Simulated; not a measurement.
Records of electronic-structure calculations.

```cif
data_ppbs2
_symmetry_space_group_name_H-M 'Amm2'
_symmetry_Int_Tables_number 38
_cell_length_a 3.8537
_cell_length_b 3.9251
_cell_length_c 11.5146
_cell_angle_alpha 90.000
_cell_angle_beta 90.000
_cell_angle_gamma 90.000
_cell_volume 174.17
loop_
_atom_site_label
_atom_site_type_symbol
_atom_site_symmetry_multiplicity
_atom_site_Wyckoff_symbol
_atom_site_fract_x
_atom_site_fract_y
_atom_site_fract_z
_atom_site_occupancy
Pb1 Pb 2 b 0.50000 0.50000 0.41384 1
S1 S 2 a 0.00000 0.00000 0.32332 1
S2 S 2 b 0.50000 0.50000 0.12777 1
P1 P 2 a 0.00000 0.00000 0.13787 1
_calc_subject 'PPbS2: relaxing a made-up structure'
_calc_method 'DFT, PBE, plane-wave PAW, files of the set soft_1, scalar-relativistic, no spin, cell and ions relaxed at zero pressure; PAW set soft_1 (and 1 further level or step)'
_calc_program 'unnamed code'
_calc_settings_of_one_run 'cutoff 420 eV, 6×7×7 k-mesh, Fermi-Dirac occupations, smearing width 0.05 eV, PAW set soft 1'
_calc_cost '2 runs, 52 s in all on 4 threads of Arm Neoverse V1, shared host (the runs of this entry)'
_calc_notes 'This run has no spin polarisation although its electron count is odd. Bands cross the Fermi level, so it is a metal or semimetal at this level. The electron count is odd, which forces that without spin polarisation or a larger cell. Spin-orbit coupling is left out, which can matter for elements this heavy.'
_calc_space_group_relaxed 'Amm2'
_calc_conventional_cell 'a = 3.854, b = 3.925, c = 11.515 Å; α = 90.0°, β = 90.0°, γ = 90.0°'
_calc_volume_per_atom '21.77 Å³ (guess 24.34)'
```

[Logs are printed without paths, hosts, clocks, repeated set-up lines and the standing remarks that a program may print on its own settings, such as how far it seeks lower states.]

[Hosts, paths, dates, database ids (printed as entryN), source tags and the programs' standing remarks are cut or masked in the printed files.]
